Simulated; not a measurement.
# I(V) of Ag(100) / 1 layer LiH / Ag(100), part 2 of 2

How much leaks through the barrier in Ag(100) / 1 layer LiH / Ag(100)?

unnamed code; plane-wave DFT, PBE+D3(BJ), PAW files; relaxation of a short slab with its lowest layers held; PAW set soft_1 (the session's first sound run).

So far. Step 2 (Relaxation of a short slab): One spacing between layers goes from 2.90 Å at the start to 1.96 Å. The largest force component on a free atom ends at 0.013 eV/Å, under the tolerance of 0.03, after 14 steps.

## Step 3: Current against voltage

Bulk layers are now laid under and over the relaxed middle, so that the leads repeat exactly. The density is solved on a 7×7 mesh with one point along the slab's normal, since vacuum closes the cell; the transmission takes a finer 18×18 mesh, because tunnelling weighs small parts of the zone. The current is taken at 300 K, and the energy step of 0.036 eV resolves that Fermi function; the density is filled with the wider smearing of 0.1 eV, which the coarser mesh needs. The outer part of each lead acts as a reservoir.

This step: plane-wave DFT, PBE, PAW files; density and current solved under bias between two reservoirs (Landauer), middle relaxed in a short slab, bulk layers laid on; PAW set soft_1.

System of this step: Ag(100) / 1 layer LiH / Ag(100). The cell holds 27 atoms: 25 Ag, 1 H and 1 Li. Cell: a = 2.889 Å, b = 2.889 Å, c = 64.938 Å, α = 90.0°, β = 90.0°, γ = 90.0°. It derives from LiH and Ag. Regions: left lead, 13 atoms (13 Ag); barrier, 2 atoms (1 H and 1 Li); right lead, 12 atoms (12 Ag). Vacuum lies along c.

Input file input.yaml:

```yaml
crystal:
  lattice:
    - [2.8893797293, 0.0, 0.0]
    - [0.0, 2.8893797293, 0.0]
    - [0.0, 0.0, 64.9380633327]
  atoms:
    - { symbol: Ag, position: [0.0, 0.0, 0.1077950225] }
    - { symbol: Ag, position: [0.5, 0.5, 0.1392573097] }
    - { symbol: Ag, position: [0.0, 0.0, 0.170719597] }
    - { symbol: Ag, position: [0.5, 0.5, 0.2021818842] }
    - { symbol: Ag, position: [0.0, 0.0, 0.2336441714] }
    - { symbol: Ag, position: [0.5, 0.5, 0.2651064586] }
    - { symbol: Ag, position: [0.0, 0.0, 0.2965687458] }
    - { symbol: Ag, position: [0.5, 0.5, 0.3280310331] }
    - { symbol: Ag, position: [0.0, 0.0, 0.3594933203] }
    - { symbol: Ag, position: [0.5, 0.5, 0.3909556075] }
    - { symbol: Ag, position: [0.0, 0.0, 0.4224178947] }
    - { symbol: Ag, position: [0.5, 0.5, 0.4541492982] }
    - { symbol: Ag, position: [0.0, 0.0, 0.4857595332] }
    - { symbol: H, position: [0.0, 0.0, 0.5158952331] }
    - { symbol: Li, position: [0.5, 0.5, 0.5159073023] }
    - { symbol: Ag, position: [0.0, 0.0, 0.5460209899] }
    - { symbol: Ag, position: [0.5, 0.5, 0.5775821053] }
    - { symbol: Ag, position: [0.0, 0.0, 0.6090443925] }
    - { symbol: Ag, position: [0.5, 0.5, 0.6405066797] }
    - { symbol: Ag, position: [0.0, 0.0, 0.6719689669] }
    - { symbol: Ag, position: [0.5, 0.5, 0.7034312542] }
    - { symbol: Ag, position: [0.0, 0.0, 0.7348935414] }
    - { symbol: Ag, position: [0.5, 0.5, 0.7663558286] }
    - { symbol: Ag, position: [0.0, 0.0, 0.7978181158] }
    - { symbol: Ag, position: [0.5, 0.5, 0.829280403] }
    - { symbol: Ag, position: [0.0, 0.0, 0.8607426903] }
    - { symbol: Ag, position: [0.5, 0.5, 0.8922049775] }
kpoints:
  mp_grid: { grid: [7, 7, 1] }
hamiltonian:
  xc: pbe
  pseudopotentials: { kind: paw, paw: { folder: soft_1 } }
scf:
  occupations: { method: fermi_dirac, width: 0.1 }
  max_iter: 80
output:
  current_voltage:
    leads: [[4, 6], [21, 23]]
    bias: [0.25, 0.5, 1.0]
    kmesh: [18, 18]
    de: 0.036
    electrode_ends: [12, 15]
  write_potential: true
  write_density: true
  volumetric_format: npy
  elf: true
```

Run with:

```console
$ dft run input.yaml --threads 4 --pin off --max-ram 15360MiB --backend cpu --events-out ev --progress --plain --runs-dir out
```

Numbers of over 12 decimals in the logs are rounded to 6 here.

What it wrote:

```text
[...]
Crystal: 27 atoms, lattice volume = 542.136 Å³
Basis set: ecut = 420 eV, 10525 PW (Γ)
Bands: 288, of which v1, the nominal top of the filled ones, is band 240 counted from 1 (239 counted from 0)
Symmetry: 8 space group operations
[...]
k-points: 10 of 49
[...]
SCF iter   1: F=—  HF=-189993.495584 eV  |F-HF|=—  |Δ(HF+E_count)|=         —  Δρ=6.57e-2  dr2=6.02e1  ethr=3.10e-3  ⟨swp⟩=5.7  Hψ=9700  notcnv=0  defer=104
[...]
SCF iter  10: F=-189985.851314 eV  HF=-189985.851314 eV  |F-HF|=3.78e-8  |Δ(HF+E_count)|=   8.34e-8  Δρ=2.91e-6  dr2=5.83e-8  ethr=2.09e-11  ⟨swp⟩=12.9  Hψ=13078  notcnv=0
SCF 1 converged in 10 iterations: F = -189985.851314 eV  dr2 = 5.83e-8
[...]
bias +0 V, iteration  1: dr2 4.44e-2 eV, mean Fermi level 12.9157 eV
bias +0 V, iteration  2: dr2 8.11e-3 eV, mean Fermi level 12.9119 eV
bias +0 V, iteration  3: dr2 1.59e-4 eV, mean Fermi level 12.9143 eV
bias +0 V, iteration  4: dr2 2.28e-5 eV, mean Fermi level 12.9153 eV
bias +0 V, iteration  5: dr2 1.55e-6 eV, mean Fermi level 12.9157 eV
bias +0 V, iteration  6: dr2 2.38e-7 eV, mean Fermi level 12.9160 eV
bias +0 V, iteration  7: dr2 2.56e-8 eV, mean Fermi level 12.9161 eV
bias +0.25 V, iteration  1: dr2 4.07e0 eV, mean Fermi level 12.9109 eV
bias +0.25 V, iteration  2: dr2 4.64e-1 eV, mean Fermi level 12.9115 eV
bias +0.25 V, iteration  3: dr2 9.56e-3 eV, mean Fermi level 12.9122 eV
bias +0.25 V, iteration  4: dr2 1.23e-4 eV, mean Fermi level 12.9122 eV
bias +0.25 V, iteration  5: dr2 1.24e-4 eV, mean Fermi level 12.9123 eV
bias +0.25 V, iteration  6: dr2 1.34e-6 eV, mean Fermi level 12.9123 eV
bias +0.25 V, iteration  7: dr2 1.33e-7 eV, mean Fermi level 12.9123 eV
bias +0.25 V, iteration  8: dr2 1.25e-8 eV, mean Fermi level 12.9123 eV
bias +0.5 V, iteration  1: dr2 8.91e-4 eV, mean Fermi level 12.9085 eV
bias +0.5 V, iteration  2: dr2 1.40e-4 eV, mean Fermi level 12.9088 eV
bias +0.5 V, iteration  3: dr2 4.88e-6 eV, mean Fermi level 12.9088 eV
bias +0.5 V, iteration  4: dr2 6.05e-6 eV, mean Fermi level 12.9088 eV
bias +0.5 V, iteration  5: dr2 6.73e-8 eV, mean Fermi level 12.9088 eV
bias +1 V, iteration  1: dr2 2.00e-2 eV, mean Fermi level 12.9053 eV
bias +1 V, iteration  2: dr2 7.16e-4 eV, mean Fermi level 12.9063 eV
bias +1 V, iteration  3: dr2 1.00e-4 eV, mean Fermi level 12.9067 eV
bias +1 V, iteration  4: dr2 6.02e-5 eV, mean Fermi level 12.9069 eV
bias +1 V, iteration  5: dr2 6.50e-7 eV, mean Fermi level 12.9069 eV
bias +1 V, iteration  6: dr2 1.34e-7 eV, mean Fermi level 12.9069 eV
bias +1 V, iteration  7: dr2 1.12e-8 eV, mean Fermi level 12.9069 eV
transmission: 195 of 1925 steps passed
transmission: 385 of 1925 steps passed
[...]
transmission: 1925 of 1925 steps passed
[...]
SCF converged after 10 iterations
Free energy (F): -189985.851314 eV
[...]
Internal energy: -189985.680751 eV  (E = F + TS)
E sigma→0 (E₀):  -189985.766032 eV
Entropy (-TS):   -0.170563 eV (-6.317 meV/atom)
Fermi energy:    12.909313 eV
[...]
--- Band table (eV; the first three rows and the last of 10) ---
  k-point 0: bands = [... 236 lower, 10.0049, 10.0049, 10.0851, 10.0851, 10.0974, 10.0974, 10.2708, 10.6881, ... 44 higher]
  k-point 1: bands = [... 236 lower, 10.0071, 10.0170, 10.0583, 10.0735, 10.3326, 10.6839, 11.1014, 11.5176, ... 44 higher]
  k-point 2: bands = [... 236 lower, 9.9980, 10.1947, 10.5560, 10.9542, 11.3978, 11.8310, 12.3488, 12.8015, ... 44 higher]
  k-point 9: bands = [... 236 lower, 15.1130, 15.1982, 15.3469, 15.4721, 15.6139, 15.6790, 16.0116, 16.0204, ... 44 higher]
--- Current–voltage curve ---
  leads      : [4, 6] from 7.00 to 27.43 and [21, 23] from 35.46 to 57.94 Å, reservoirs outside 20.00 and 43.63
  electrodes : end at 31.54 and 35.46 Å
  density    : 306 bands, filled at a thermal energy of 1.000e-1 eV; current at 300 K
  bias (V)   current (A)   every other point   every other energy   edges, levels   drop (V)   electrons moved   misfit (meV)   iterations
        +0      0.0000e0            0.0000e0             0.0000e0        0.0000e0     +0.000            0.00e0           63.6   7
     +0.25     1.0339e-5           9.6280e-6            1.0340e-5       1.6165e-8     +0.147           2.51e-3           63.8   8
      +0.5     2.0503e-5           1.9353e-5            2.0503e-5       2.4521e-8     +0.293           5.02e-3           72.7   5
        +1     4.0314e-5           3.9128e-5            4.0315e-5       3.9526e-8     +0.584           9.96e-3           94.8   7
  At 0 V the conductance is 4.1385e-5 S, 4.9572e14 S/m².
```

The job ended after 13 min (4 threads of Arm Neoverse V1, shared host; peak memory 4.2 GiB; 51 min of CPU time).

Numbers from this step:

```yaml
free_energy: -189985.8513 eV
energy_at_zero_smearing: -189985.7660 eV
fermi_energy: 12.91 eV
conductance_at_0_v: 4.96e14 S/m²
conductance_at_0_v_per_cell: 0.5341 G₀
current_at_0p25_v: 1.03e-5 A
voltage_drop_at_0p25_v: 0.1471 V
current_at_0p5_v: 2.05e-5 A
voltage_drop_at_0p5_v: 0.2933 V
current_at_1_v: 4.03e-5 A
voltage_drop_at_1_v: 0.5841 V
cell_area: 8.349 Å²
i_v_at_the_lowest_positive_bias_per_cell: 0.5338 G₀
```

Cell area 8.349 Å². The current through one cell, I by bias:

| bias (V) | current through one cell, I (μA) |
| --- | --- |
| 0.000 | 0 |
| 0.250 | 10.3 |
| 0.500 | 20.5 |
| 1.000 | 40.3 |

Curves for up to five of the biases; the window between the two Fermi levels is ±V/2. The transmission per spin, zone mean by energy, zero at the mean Fermi level; read off at these points:

| energy (eV) | 0 V | 0.25 V | 0.5 V | 1 V |
| --- | --- | --- | --- | --- |
| -0.792 | - | - | - | 0.507 |
| -0.720 | - | - | - | 0.499 |
| -0.648 | - | - | - | 0.510 |
| -0.540 | - | - | 0.514 | 0.512 |
| -0.468 | - | - | 0.511 | 0.513 |
| -0.396 | - | 0.525 | 0.510 | 0.516 |
| -0.324 | - | 0.524 | 0.514 | 0.512 |
| -0.252 | 0.532 | 0.527 | 0.527 | 0.509 |
| -0.144 | 0.538 | 0.536 | 0.522 | 0.522 |
| -0.108 | 0.538 | 0.536 | 0.531 | 0.523 |
| -0.072 | 0.529 | 0.534 | 0.535 | 0.513 |
| 0.000 | 0.529 | 0.527 | 0.536 | 0.513 |
| 0.072 | 0.543 | 0.528 | 0.524 | 0.525 |
| 0.144 | 0.544 | 0.541 | 0.519 | 0.527 |
| 0.180 | 0.544 | 0.536 | 0.532 | 0.529 |
| 0.252 | 0.537 | 0.537 | 0.537 | 0.509 |
| 0.324 | - | 0.538 | 0.540 | 0.538 |
| 0.396 | - | 0.549 | 0.533 | 0.535 |
| 0.468 | - | - | 0.546 | 0.539 |
| 0.540 | - | - | 0.548 | 0.540 |
| 0.648 | - | - | - | 0.534 |
| 0.720 | - | - | - | 0.537 |
| 0.792 | - | - | - | 0.539 |

Table of open channels of the leads at 0 V, zone mean by energy, zero at the Fermi level:

```
energy (eV)  channels left  channels right
     -0.288          0.892           0.892
     -0.252          0.904           0.904
     -0.216          0.904           0.904
     -0.180          0.904           0.904
     -0.144          0.904           0.904
     -0.108          0.904           0.904
     -0.072          0.892           0.904
     -0.036          0.904           0.880
      0.000          0.904           0.929
      0.036          0.929           0.929
      0.072          0.929           0.929
      0.108          0.954           0.954
      0.144          0.954           0.954
      0.180          0.954           0.954
      0.216          0.954           0.954
      0.252          0.941           0.929
      0.288          0.929           0.929
```

The Hartree potential energy less that at 0 V, planar mean by z:

| z (Å) | 0.25 V (eV) | 0.5 V (eV) | 1 V (eV) |
| --- | --- | --- | --- |
| 0 | 0.00122 | 0.00407 | 0.00123 |
| 2 | 0.0450 | 0.0898 | 0.177 |
| 4 | 0.0882 | 0.174 | 0.349 |
| 6 | 0.119 | 0.235 | 0.476 |
| 8 | 0.117 | 0.234 | 0.479 |
| 10 | 0.110 | 0.218 | 0.447 |
| 12 | 0.0974 | 0.194 | 0.397 |
| 14 | 0.0900 | 0.175 | 0.346 |
| 16 | 0.0811 | 0.158 | 0.329 |
| 18 | 0.0720 | 0.143 | 0.293 |
| 20 | 0.0675 | 0.135 | 0.274 |
| 22 | 0.0707 | 0.140 | 0.278 |
| 24 | 0.0706 | 0.142 | 0.290 |
| 26 | 0.0621 | 0.125 | 0.257 |
| 28 | 0.0670 | 0.133 | 0.266 |
| 30 | 0.0643 | 0.128 | 0.257 |
| 32 | 0.0608 | 0.123 | 0.251 |
| 34 | -0.0222 | -0.0422 | -0.0717 |
| 36 | -0.0749 | -0.150 | -0.295 |
| 38 | -0.0748 | -0.151 | -0.301 |
| 40 | -0.0744 | -0.151 | -0.304 |
| 42 | -0.0721 | -0.144 | -0.284 |
| 44 | -0.0821 | -0.164 | -0.323 |
| 46 | -0.0795 | -0.162 | -0.330 |
| 48 | -0.0839 | -0.166 | -0.339 |
| 50 | -0.0874 | -0.174 | -0.361 |
| 52 | -0.103 | -0.202 | -0.410 |
| 54 | -0.110 | -0.220 | -0.454 |
| 56 | -0.117 | -0.233 | -0.474 |
| 58 | -0.122 | -0.243 | -0.495 |
| 60 | -0.106 | -0.206 | -0.426 |
| 62 | -0.0631 | -0.122 | -0.257 |
| 64 | -0.0193 | -0.0362 | -0.0811 |

Valence density in the ca plane at fractional y = 0.000, with atoms of Ag and H within 0.2 Å of it. It is the smooth field of the valence electrons, not physical close to the nuclei.

Ten steps, logarithmic in the rise over the least value, from '0' (0 e/Å³) to '9' (20 e/Å³), each cell a mean:
```
00147997310000268974223223799731000026897410
00124664200000146652111112466420000014665310
00012332100000112321000001233210000011232100
10001110000110001110000000011100011000111000
10001111000100011210000000111100010001121100
00013553100000124542101001355310000012454210
00136886210000257864112213688631000025787410
00147997410001369985224324799741000036998510
```
Columns run along c (16.0 Å, from fractional 0.39 to 0.64 of the cell), rows up along a (2.9 Å). Atoms in or near the plane, at fractional coordinates: Ag at (0.42, 0.00), Ag at (0.49, 0.00), H at (0.52, 0.00), Ag at (0.55, 0.00), Ag at (0.61, 0.00).

Electrostatic potential energy in the ca plane at fractional y = 0.000, with atoms of Ag and H within 0.2 Å of it. With pseudopotentials it is smooth inside the atoms' cores, unlike the true potential.

Ten even steps from '0' (-16 eV) to '9' (16 eV), each cell a mean:
```
99840330599999602403772584033048999961240289
99972003799999830016898997200279999984001699
99997567999999986578999999755799999998657899
99999889999999999899999999988999999999989999
99998788999999998789999999877899999999878999
99985225899999862247999998522589999986324799
99950111699999710104886785111059999972010489
99830650499999504712750374066038999950471289
```
Columns run along c (16.0 Å, from fractional 0.39 to 0.64 of the cell; values clipped at the 3rd and 97th percentile), rows up along a (2.9 Å). Atoms in or near the plane, at fractional coordinates: Ag at (0.42, 0.00), Ag at (0.49, 0.00), H at (0.52, 0.00), Ag at (0.55, 0.00), Ag at (0.61, 0.00).

ELF in the ca plane at fractional y = 0.000, with atoms of Ag and H within 0.2 Å of it. It is the smooth field of the valence electrons, not physical close to the nuclei.

Values in units of 1e-1, 5 rows by 16 columns, each cell a mean:
```
1.7 3.9 5.2 1.8 1.7 3.4 5.4 4.5 7.9 3.7 5.2 2.0 1.6 3.4 5.5 2.1
1.7 2.2 2.5 1.8 1.7 2.0 2.7 2.7 4.0 2.4 2.5 1.8 1.7 2.1 2.6 1.8
1.8 1.9 1.8 1.9 1.7 1.9 1.9 1.8 1.5 2.0 1.8 1.9 1.7 1.9 1.8 1.9
1.7 2.7 3.3 1.8 1.7 2.4 3.6 3.4 5.8 2.8 3.4 1.8 1.7 2.4 3.5 1.8
1.6 4.4 5.9 1.9 1.7 3.8 6.3 4.8 8.3 4.1 6.1 2.1 1.6 3.7 6.3 2.2
```
Columns run along c (16.0 Å, from fractional 0.39 to 0.64 of the cell), rows up along a (2.9 Å). Atoms in or near the plane, at fractional coordinates: Ag at (0.42, 0.00), Ag at (0.49, 0.00), H at (0.52, 0.00), Ag at (0.55, 0.00), Ag at (0.61, 0.00).

The biased cycles converged, and the potential of a lead differs from one period to the next by at most 95 meV, more than the few hundredths of an eV wanted.

By hand: at 1 V the transmission averages 0.520 per spin between −V/2 and V/2, so I ≈ G0 T V = 7.748×10⁻⁵ S × 0.520 × 1 V = 4.0e-5 A, against 4.0e-5 A from the program's sum.

## Step 4: Differences of the sweep

This step: plane-wave DFT, PBE, PAW files; density and current solved under bias between two reservoirs (Landauer), differences of the sweep; PAW set soft_1.

Table of dI/dV by differences by bias:

| bias (V) | dI/dV by differences (G0 a cell) |
| --- | --- |
| 0.125 | 0.534 |
| 0.375 | 0.525 |
| 0.750 | 0.511 |

## Step 5: Results

```yaml
conductance_at_0_v: 5.0e14 S/m²
current_density_at_0p25_v: 1.24e14 A/m²
current_density_at_0p5_v: 2.46e14 A/m²
current_density_at_1_v: 4.83e14 A/m²
voltage_drop_at_1_v: 0.584 V
```

In words: The junction passes 4.8e14 A/m² at 1 V and has a conductance of 5.0e14 S/m² at 0 V. With 0.53 G0 per surface cell the junction passes 59 % of the leads' 0.90 channels, far from deep tunnelling. 58.4 % of the bias falls between the cuts in the two leads at 1 V, the rest at the reservoirs. I/V changes by a factor of 0.97 from 0.25 to 1 V: the curve is close to ohmic. The leads' potential fails to repeat by up to 95 meV, more than the few hundredths of an eV wanted. On every other k-point the current differs by up to 6.9 % (at 0.25 V), a sign, though no proof, that the mesh serves. So thin a layer is no tunnel barrier yet. The LiH is strained by 0.078 % in plane.

[Logs are printed without paths, hosts, clocks, repeated set-up lines and the standing remarks that a program may print on its own settings, such as how far it seeks lower states.]

[Hosts, paths, dates, database ids (printed as entryN), source tags and the programs' standing remarks are cut or masked in the printed files.]
